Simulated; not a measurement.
# K on Au(111): change of the work function, part 2 of 5

How does K on the fcc site change the work function of Au(111) as the layer fills?

Plane-wave DFT, PBE, built-in PAW.

So far, work function, upper face (eV): step 2 (the clean slab) 5.16.

### Step 3. The covered slab, k-mesh 4×4×1, coverage 0.111 ML

System of this step: KAu36 (K/Au(111)). The cell holds 37 atoms: 36 Au and 1 K. Its edges and angles: a = 8.655 Å, b = 8.655 Å, c = 28.438 Å, α = 90.0°, β = 90.0°, γ = 60.0°. Vacuum lies along c.

The clean slab as it ended is repeated in the plane and the adsorbate is set on one face; the cell's size fixes the coverage, and the k-mesh shrinks with it to keep the sampling density about even. Adsorbate and upper layers relax, since the dipole depends on the height.

input.yaml

```yaml
crystal:
  lattice:
    - [8.6549870016, 0.0, 0.0]
    - [4.3274935008, 7.4954386128, 0.0]
    - [0.0, 0.0, 28.4378230675]
  atoms:
    - { symbol: Au, position: [0.0, 0.0, 0.3164799211] }
    - { symbol: Au, position: [0.1111111111, 0.1111111111, 0.3993128824] }
    - { symbol: Au, position: [0.2222222222, 0.2222222222, 0.4850088081] }
    - { symbol: Au, position: [0.0, 0.0, 0.57290213] }
    - { symbol: Au, position: [0.0, 0.3333333333, 0.3164799211] }
    - { symbol: Au, position: [0.1111111111, 0.4444444444, 0.3993128824] }
    - { symbol: Au, position: [0.2222222222, 0.5555555556, 0.4850088081] }
    - { symbol: Au, position: [0.0, 0.3333333333, 0.57290213] }
    - { symbol: Au, position: [0.0, 0.6666666667, 0.3164799211] }
    - { symbol: Au, position: [0.1111111111, 0.7777777778, 0.3993128824] }
    - { symbol: Au, position: [0.2222222222, 0.8888888889, 0.4850088081] }
    - { symbol: Au, position: [0.0, 0.6666666667, 0.57290213] }
    - { symbol: Au, position: [0.3333333333, 0.0, 0.3164799211] }
    - { symbol: Au, position: [0.4444444444, 0.1111111111, 0.3993128824] }
    - { symbol: Au, position: [0.5555555556, 0.2222222222, 0.4850088081] }
    - { symbol: Au, position: [0.3333333333, 0.0, 0.57290213] }
    - { symbol: Au, position: [0.3333333333, 0.3333333333, 0.3164799211] }
    - { symbol: Au, position: [0.4444444444, 0.4444444444, 0.3993128824] }
    - { symbol: Au, position: [0.5555555556, 0.5555555556, 0.4850088081] }
    - { symbol: Au, position: [0.3333333333, 0.3333333333, 0.57290213] }
    - { symbol: Au, position: [0.3333333333, 0.6666666667, 0.3164799211] }
    - { symbol: Au, position: [0.4444444444, 0.7777777778, 0.3993128824] }
    - { symbol: Au, position: [0.5555555556, 0.8888888889, 0.4850088081] }
    - { symbol: Au, position: [0.3333333333, 0.6666666667, 0.57290213] }
    - { symbol: Au, position: [0.6666666667, 0.0, 0.3164799211] }
    - { symbol: Au, position: [0.7777777778, 0.1111111111, 0.3993128824] }
    - { symbol: Au, position: [0.8888888889, 0.2222222222, 0.4850088081] }
    - { symbol: Au, position: [0.6666666667, 0.0, 0.57290213] }
    - { symbol: Au, position: [0.6666666667, 0.3333333333, 0.3164799211] }
    - { symbol: Au, position: [0.7777777778, 0.4444444444, 0.3993128824] }
    - { symbol: Au, position: [0.8888888889, 0.5555555556, 0.4850088081] }
    - { symbol: Au, position: [0.6666666667, 0.3333333333, 0.57290213] }
    - { symbol: Au, position: [0.6666666667, 0.6666666667, 0.3164799211] }
    - { symbol: Au, position: [0.7777777778, 0.7777777778, 0.3993128824] }
    - { symbol: Au, position: [0.8888888889, 0.8888888889, 0.4850088081] }
    - { symbol: Au, position: [0.6666666667, 0.6666666667, 0.57290213] }
    - { symbol: K, position: [0.1111111111, 0.1111111111, 0.6835200789] }
kpoints:
  mp_grid: { grid: [4, 4, 1] }
hamiltonian:
  xc: pbe
scf:
  occupations: { method: fermi_dirac, width: 0.1 }
  convergence: { dr2_threshold: 1.0e-08 }
efield:
  axis: 3
  dipole_correction: true
  ramp_position: 0.97
  ramp_width: 0.06
relax:
  f_tol: 0.02
  max_steps: 60
  constraints:
    - { sites: [0, 1, 4, 5, 8, 9, 12, 13, 16, 17, 20, 21, 24, 25, 28, 29, 32, 33] }
output:
  bader: true
  write_potential: true
  write_density: true
  volumetric_format: npy
```

The run is started by

```
$ dft run input.yaml --threads 4 --pin off --max-ram 12288MiB --backend cpu --events-out ev --progress --plain --runs-dir out
```

Numbers of over 12 decimals in the logs are rounded to 6 here.

Log:

```text
[...]
Crystal: 37 atoms, lattice volume = 1844.845 Å³
Basis set: ecut = 420 eV, 36065 PW (Γ), exchange–correlation on 120×120×384 points (8 copies of the dense FFT grid, shifted against one another)
Bands: 416, of which v1, the nominal top of the filled ones, is band 347 counted from 1 (346 counted from 0)
Symmetry: 6 space group operations
[...]
k-points: 4 of 16 (time reversal used)
[...]
SCF iter   1: F=—  HF=-474909.248970 eV  |F-HF|=—  |Δ(HF+E_count)|=         —  Δρ=2.56e-3  dr2=2.11e0  ethr=1.77e-3  p=1.129 e·Å  D=1.11e-1 V/Å  ΔV_dip=-3.15 eV  dr2_dipole=8.38e-2  V_vac-E_F(+/−)=1.47/4.62 eV  ⟨swp⟩=6.5  Hψ=6536  notcnv=0  defer=137
[...]
SCF iter  10: F=-474909.181110 eV  HF=-474909.181110 eV  |F-HF|=1.43e-8  |Δ(HF+E_count)|=   2.58e-8  Δρ=3.43e-7  dr2=5.30e-9  ethr=1.44e-12  p=1.257 e·Å  D=1.23e-1 V/Å  ΔV_dip=-3.51 eV  dr2_dipole=1.53e-9  V_vac-E_F(+/−)=1.58/5.09 eV  ⟨swp⟩=8.0  Hψ=11309  notcnv=0
SCF 1 converged in 10 iterations: F = -474909.181110 eV  dr2 = 5.30e-9
[...]
relax step   1: F+E_penalty+E_count = -474909.18111007 eV  Δ(F+E_penalty+E_count) = +0.000e0 eV  max|allowed force component| = 7.104e-1 eV/Å  Δτ_max = 0.0000 Å  (10 SCF iters, accepted)
[...]
SCF iter   1: F=—  HF=-474909.283889 eV  |F-HF|=—  |Δ(HF+E_count)|=         —  Δρ=1.58e-3  dr2=6.71e-2  ethr=6.02e-6  p=1.257 e·Å  D=1.23e-1 V/Å  ΔV_dip=-3.51 eV  dr2_dipole=1.42e-2  V_vac-E_F(+/−)=1.60/5.10 eV  ⟨swp⟩=2.8  Hψ=5874  notcnv=0  defer=181
[...]
eigensolver tolerance schedule calibrated: the retry pair's looser diagonalisation under-reported the residual by θ = 0.38 (0.14/decade); ethr = c·dr2/N_el runs at the constant in force after the calibration composes with the one it found (an armed cap, an earlier calibration), c = 5.1e-2
[...]
SCF iter   2: F=—  HF=-474909.285781 eV  |F-HF|=—  |Δ(HF+E_count)|=   1.89e-3  Δρ=1.07e-3  dr2=5.70e-2  ethr=4.96e-6  p=1.209 e·Å  D=1.19e-1 V/Å  ΔV_dip=-3.37 eV  dr2_dipole=8.76e-3  V_vac-E_F(+/−)=1.73/5.10 eV  ⟨swp⟩=3.0  Hψ=3157  notcnv=0  defer=181
[...]
SCF iter   9: F=-474909.276646 eV  HF=-474909.276645 eV  |F-HF|=7.39e-9  |Δ(HF+E_count)|=   6.24e-8  Δρ=3.57e-7  dr2=5.98e-9  ethr=1.00e-12  p=1.182 e·Å  D=1.16e-1 V/Å  ΔV_dip=-3.30 eV  dr2_dipole=1.52e-11  V_vac-E_F(+/−)=1.80/5.10 eV  ⟨swp⟩=10.0  Hψ=10762  notcnv=0
SCF 2 converged in 9 iterations: F = -474909.276646 eV  dr2 = 5.98e-9
relax step   2: F+E_penalty+E_count = -474909.27664550 eV  Δ(F+E_penalty+E_count) = -9.554e-2 eV  max|allowed force component| = 5.465e-1 eV/Å  Δτ_max = 0.1350 Å  (9 SCF iters, accepted)
SCF iter   1: F=—  HF=-474909.345408 eV  |F-HF|=—  |Δ(HF+E_count)|=         —  Δρ=8.19e-4  dr2=2.67e-2  ethr=8.43e-5  p=1.182 e·Å  D=1.16e-1 V/Å  ΔV_dip=-3.30 eV  dr2_dipole=8.63e-3  V_vac-E_F(+/−)=1.81/5.10 eV  ⟨swp⟩=5.0  Hψ=3707  notcnv=0  defer=179
[...]
SCF iter   9: F=-474909.348704 eV  HF=-474909.348704 eV  |F-HF|=5.59e-9  |Δ(HF+E_count)|=   1.43e-8  Δρ=1.79e-7  dr2=1.67e-9  ethr=1.44e-12  p=1.068 e·Å  D=1.05e-1 V/Å  ΔV_dip=-2.98 eV  dr2_dipole=1.59e-10  V_vac-E_F(+/−)=2.12/5.10 eV  ⟨swp⟩=9.2  Hψ=10239  notcnv=0
SCF 3 converged in 9 iterations: F = -474909.348704 eV  dr2 = 1.67e-9
relax step   3: F+E_penalty+E_count = -474909.34870359 eV  Δ(F+E_penalty+E_count) = -7.206e-2 eV  max|allowed force component| = 9.380e-2 eV/Å  Δτ_max = 0.1996 Å  (9 SCF iters, accepted)
[...]
relax step   4: F+E_penalty+E_count = -474909.35180290 eV  Δ(F+E_penalty+E_count) = -3.099e-3 eV  max|allowed force component| = 4.729e-2 eV/Å  Δτ_max = 0.0787 Å  (9 SCF iters, accepted)
SCF iter   1: F=—  HF=-474909.350195 eV  |F-HF|=—  |Δ(HF+E_count)|=         —  Δρ=2.22e-4  dr2=1.41e-3  ethr=1.42e-6  p=1.035 e·Å  D=1.02e-1 V/Å  ΔV_dip=-2.89 eV  dr2_dipole=2.75e-4  V_vac-E_F(+/−)=2.21/5.10 eV  ⟨swp⟩=3.5  Hψ=3214  notcnv=0  defer=181
[...]
SCF iter   7: F=-474909.352778 eV  HF=-474909.352778 eV  |F-HF|=1.08e-8  |Δ(HF+E_count)|=   4.25e-9  Δρ=3.06e-7  dr2=8.61e-9  ethr=1.44e-12  p=1.044 e·Å  D=1.02e-1 V/Å  ΔV_dip=-2.91 eV  dr2_dipole=3.68e-9  V_vac-E_F(+/−)=2.19/5.10 eV  ⟨swp⟩=8.2  Hψ=11354  notcnv=0
SCF 5 converged in 7 iterations: F = -474909.352778 eV  dr2 = 8.61e-9
relax step   5: F+E_penalty+E_count = -474909.35277816 eV  Δ(F+E_penalty+E_count) = -9.753e-4 eV  max|allowed force component| = 3.974e-3 eV/Å  Δτ_max = 0.0198 Å  (7 SCF iters, accepted)
NSCF: frozen V_eff on 4 k-points
[...]
WARN: The output density's exchange-correlation potential varies sharply where the density is thin. Do not read a vacuum level from v_tot or v_xc, or from such a field of the output density. On a cell that repeats whose density bears no net charge and no dipole along the vacuum's axis use v_es (v_loc + v_h of the components); under efield.dipole_correction with no amplitude use v_es + v_field, which holds any externa [...]
SCF converged after 7 iterations
Free energy (F): -474909.352778 eV
[...]
Internal energy: -474908.717059 eV  (E = F + TS)
E sigma→0 (E₀):  -474909.034919 eV
Entropy (-TS):   -0.635719 eV (-17.182 meV/atom)
Fermi energy:    4.579953 eV
Dipole field:    D = 0.102360 V/Å  (p = 1.043588 e·Å, saw-weighted, corrected)
Work function:   Φ+ = 2.1867 eV   Φ− = 5.0976 eV
[...]
--- Forces (eV/Å), atoms counted from 1 ---
  atom   1  Au     0.00305617     0.00176448    -0.48260003
  atom   2  Au     0.00000000     0.00000000     0.44039665
  atom   3  Au    -0.00017359    -0.00010022     0.00035153
  atom   4  Au     0.00028006     0.00016169    -0.00085974
  atom   5  Au    -0.00000000    -0.00352896    -0.48260003
  atom   6  Au     0.01783512     0.01269713     0.47937419
  atom   7  Au    -0.00034268     0.00019785     0.00094495
  atom   8  Au    -0.00000000    -0.00032338    -0.00085974
  atom   9  Au    -0.00282521     0.00163114    -0.47553145
  atom  10  Au    -0.00207848    -0.02179423     0.47937419
  atom  11  Au    -0.00000000     0.00020045     0.00035153
  atom  12  Au    -0.00126919     0.00073277     0.00039997
  atom  13  Au    -0.00305617     0.00176448    -0.48260003
  atom  14  Au     0.01991360     0.00909710     0.47937419
  atom  15  Au    -0.00000000    -0.00039569     0.00094495
  atom  16  Au    -0.00028006     0.00016169    -0.00085974
  atom  17  Au    -0.00132963    -0.00076766    -0.47293546
  atom  18  Au     0.00000000     0.00000000     0.52265617
  atom  19  Au     0.00034268     0.00019785     0.00094495
  atom  20  Au    -0.00070570    -0.00040743    -0.00035409
  atom  21  Au    -0.00000000     0.00153533    -0.47293546
  atom  22  Au     0.00207848    -0.02179423     0.47937419
  atom  23  Au     0.00033937    -0.00019594    -0.00048090
  atom  24  Au     0.00000000     0.00081487    -0.00035409
  atom  25  Au    -0.00000000    -0.00326228    -0.47553145
  atom  26  Au    -0.01991360     0.00909710     0.47937419
  atom  27  Au     0.00017359    -0.00010022     0.00035153
  atom  28  Au     0.00000000    -0.00146554     0.00039997
  atom  29  Au     0.00132963    -0.00076766    -0.47293546
  atom  30  Au    -0.01783512     0.01269713     0.47937419
  atom  31  Au    -0.00000000     0.00039187    -0.00048090
  atom  32  Au     0.00070570    -0.00040743    -0.00035409
  atom  33  Au     0.00282521     0.00163114    -0.47553145
  atom  34  Au     0.00000000     0.00000000     0.44996576
  atom  35  Au    -0.00033937    -0.00019594    -0.00048090
  atom  36  Au     0.00126919     0.00073277     0.00039997
  atom  37  K      0.00000000     0.00000000     0.00397393
  max |Σ_I F_I| component: 4.20e-5 eV/Å
--- Band table (eV) ---
  k-point 0: bands = [... 343 lower, 3.0133, 3.6511, 3.6511, 3.6848, 3.7146, 3.7148, 3.7148, 4.3786, ... 65 higher]
  k-point 1: bands = [... 343 lower, 3.4670, 3.4843, 3.5120, 3.6759, 4.5855, 4.5910, 4.8964, 4.9270, ... 65 higher]
  k-point 2: bands = [... 343 lower, 4.5632, 4.5645, 4.5693, 4.5709, 5.1052, 5.1059, 5.1070, 5.1151, ... 65 higher]
  k-point 3: bands = [... 343 lower, 4.5665, 4.5752, 4.5810, 4.6019, 4.6497, 4.6909, 5.1085, 5.1297, ... 65 higher]
--- Relaxed structure (5 steps of the walk, 5 accepted, 0 SCFs on fresh bases) ---
  F+E_penalty+E_count = -474909.35277816 eV   max|allowed force component| = 3.974e-3 eV/Å
  atoms:
    - { symbol: Au, position: [1.1111113280699718e-11, 1.111111328069972e-11, 0.3164799211] }
    - { symbol: Au, position: [0.111111, 0.111111, 0.3993128824] }
    - { symbol: Au, position: [0.222565, 0.222565, 0.484762] }
    - { symbol: Au, position: [-0.00126831, -0.00126831, 0.572350] }
    - { symbol: Au, position: [1.1111084274872951e-11, 0.333333, 0.3164799211] }
    - { symbol: Au, position: [0.111111, 0.444444, 0.3993128824] }
    - { symbol: Au, position: [0.222628, 0.555353, 0.485792] }
    - { symbol: Au, position: [-0.00126831, 0.335870, 0.572350] }
    - { symbol: Au, position: [-2.2222224060897133e-11, 0.666667, 0.3164799211] }
    - { symbol: Au, position: [0.111111, 0.777778, 0.3993128824] }
    - { symbol: Au, position: [0.222565, 0.888204, 0.484762] }
    - { symbol: Au, position: [0.000171514, 0.666581, 0.574781] }
    - { symbol: Au, position: [0.333333, 1.111111328069972e-11, 0.3164799211] }
    - { symbol: Au, position: [0.444444, 0.111111, 0.3993128824] }
    - { symbol: Au, position: [0.555353, 0.222628, 0.485792] }
    - { symbol: Au, position: [0.335870, -0.00126831, 0.572350] }
    - { symbol: Au, position: [0.333333, 0.333333, 0.3164799211] }
    - { symbol: Au, position: [0.444444, 0.444444, 0.3993128824] }
    - { symbol: Au, position: [0.555353, 0.555353, 0.485792] }
    - { symbol: Au, position: [0.333319, 0.333319, 0.575355] }
    - { symbol: Au, position: [0.333333, 0.666667, 0.3164799211] }
    - { symbol: Au, position: [0.444444, 0.777778, 0.3993128824] }
    - { symbol: Au, position: [0.556280, 0.888527, 0.484976] }
    - { symbol: Au, position: [0.333319, 0.666695, 0.575355] }
    - { symbol: Au, position: [0.666667, -2.2222204306928896e-11, 0.3164799211] }
    - { symbol: Au, position: [0.777778, 0.111111, 0.3993128824] }
    - { symbol: Au, position: [0.888204, 0.222565, 0.484762] }
    - { symbol: Au, position: [0.666581, 0.000171514, 0.574781] }
    - { symbol: Au, position: [0.666667, 0.333333, 0.3164799211] }
    - { symbol: Au, position: [0.777778, 0.444444, 0.3993128824] }
    - { symbol: Au, position: [0.888527, 0.556280, 0.484976] }
    - { symbol: Au, position: [0.666695, 0.333319, 0.575355] }
    - { symbol: Au, position: [0.666667, 0.666667, 0.3164799211] }
    - { symbol: Au, position: [0.777778, 0.777778, 0.3993128824] }
    - { symbol: Au, position: [0.888527, 0.888527, 0.484976] }
    - { symbol: Au, position: [0.666581, 0.666581, 0.574781] }
    - { symbol: K, position: [0.111111, 0.111111, 0.669680] }
--- Bader charges: 37 sites ---
  site symbol  charge [e]  shift [e]
     0     Au     -0.0245     0.0000
     1     Au      0.0293     0.0000
     2     Au      0.0058     0.0000
     3     Au     -0.1555     0.0000
     4     Au     -0.0245     0.0000
     5     Au      0.0307     0.0000
     6     Au      0.0128     0.0000
     7     Au     -0.1555     0.0000
     8     Au     -0.0240     0.0000
     9     Au      0.0307     0.0000
    10     Au      0.0058     0.0000
    11     Au     -0.0731     0.0000
    12     Au     -0.0245     0.0000
    13     Au      0.0307     0.0000
    14     Au      0.0127     0.0000
    15     Au     -0.1555     0.0000
    16     Au     -0.0238     0.0000
    17     Au      0.0314     0.0000
    18     Au      0.0128     0.0000
    19     Au     -0.0914     0.0000
    20     Au     -0.0237     0.0000
    21     Au      0.0307     0.0000
    22     Au      0.0079     0.0000
    23     Au     -0.0914     0.0000
    24     Au     -0.0240     0.0000
    25     Au      0.0307     0.0000
    26     Au      0.0058     0.0000
    27     Au     -0.0731     0.0000
    28     Au     -0.0237     0.0000
    29     Au      0.0307     0.0000
    30     Au      0.0080     0.0000
    31     Au     -0.0914     0.0000
    32     Au     -0.0240     0.0000
    33     Au      0.0285     0.0000
    34     Au      0.0080     0.0000
    35     Au     -0.0731     0.0000
    36      K      0.8235     0.0000
  estimated error of the sums over rays = 2.7e-4 e
```

Wall time 11 min (4 threads of Arm Neoverse V2, shared host); peak memory 8.4 GiB.

The steps of the relaxation:

```csv
step,energy less that of the first step (eV),largest force component (eV/Å)
1,0.0000,0.7104
2,-0.0955,0.5465
3,-0.1676,0.0938
4,-0.1707,0.0473
5,-0.1717,0.0040
```

Forces are held to the 6 operations that the run works with; a distortion that breaks them can't arise in this run.

The atoms that moved most (Å):

```csv
atom,dx,dy,dz,length
K37,0.000,0.000,-0.394,0.394
Au24,0.000,0.000,0.070,0.070
Au20,0.000,0.000,0.070,0.070
Au32,0.000,0.000,0.070,0.070
Au36,-0.001,-0.001,0.053,0.053
Au12,0.001,-0.001,0.053,0.053
Au28,0.000,0.001,0.053,0.053
Au4,-0.016,-0.010,-0.016,0.025
```

The relaxed structure:

```xyz
37
Lattice="8.6550 0.0000 0.0000 4.3275 7.4954 0.0000 0.0000 0.0000 28.4378" Properties=species:S:1:pos:R:3
Au    0.0000    0.0000    9.0000
Au    1.4425    0.8328   11.3556
Au    2.8894    1.6682   13.7856
Au   -0.0165   -0.0095   16.2764
Au    1.4425    2.4985    9.0000
Au    2.8850    3.3313   11.3556
Au    4.3301    4.1626   13.8149
Au    1.4425    2.5175   16.2764
Au    2.8850    4.9970    9.0000
Au    4.3275    5.8298   11.3556
Au    5.7700    6.6575   13.7856
Au    2.8861    4.9963   16.3455
Au    2.8850    0.0000    9.0000
Au    4.3275    0.8328   11.3556
Au    5.7700    1.6687   13.8149
Au    2.9015   -0.0095   16.2764
Au    4.3275    2.4985    9.0000
Au    5.7700    3.3313   11.3556
Au    7.2099    4.1626   13.8149
Au    4.3273    2.4984   16.3619
Au    5.7700    4.9970    9.0000
Au    7.2125    5.8298   11.3556
Au    8.6597    6.6599   13.7917
Au    5.7700    4.9972   16.3619
Au    5.7700    0.0000    9.0000
Au    7.2125    0.8328   11.3556
Au    8.6505    1.6682   13.7856
Au    5.7700    0.0013   16.3455
Au    7.2125    2.4985    9.0000
Au    8.6550    3.3313   11.3556
Au   10.0975    4.1696   13.7917
Au    7.2127    2.4984   16.3619
Au    8.6550    4.9970    9.0000
Au   10.0975    5.8298   11.3556
Au   11.5353    6.6599   13.7917
Au    8.6539    4.9963   16.3455
K     1.4425    0.8328   19.0442
```

Numbers from this step:

* energy at zero smearing: -474909.0349 eV
* work function, upper face: 2.187 eV
* work function, lower face: 5.098 eV
* dipole along the normal: 1.044 e·Å
* step between the vacuum levels: -2.911 eV

Running mean over 2.356 Å of the planar mean; the ramp of the sawtooth is left out. Table of electron's electrostatic potential energy less the Fermi level by z:

```
z (Å)  electron's electrostatic potential energy less the Fermi level (eV)
    4                                                                 5.10
    5                                                                 5.09
    6                                                                 5.04
    7                                                                 4.03
    8                                                                -3.46
    9                                                                -8.28
   10                                                                -8.64
   11                                                                -8.72
   12                                                                -8.24
   13                                                                -8.07
   14                                                                -8.42
   15                                                                -7.04
   16                                                                -8.08
   17                                                                -6.27
   18                                                                0.899
   19                                                                 2.08
   20                                                                 1.81
   21                                                                 2.15
   22                                                                 2.18
   23                                                                 2.19
   24                                                                 2.19
   25                                                                 2.19
```

The relaxation took 5 steps and lowered the energy by 0.17 eV; the largest force on the free atoms ends at 0.0040 eV/Å.

The covered face has 2.19 eV, -2.97 eV against the clean one; the bare back face has moved by +0.01 eV, a measure of how thin the slab is.

(Continued in part 3 of 5.)

[Logs are printed without paths, hosts, clocks, repeated set-up lines and the standing remarks that a program may print on its own settings, such as how far it seeks lower states.]

[Hosts, paths, dates, database ids (printed as entryN), source tags and the programs' standing remarks are cut or masked in the printed files.]

[Maps of the electrostatic potential energy from the program leave out the sawtooth potential of an applied field or a dipole correction, so their vacuum need not be flat; planar profiles and work functions include it.]
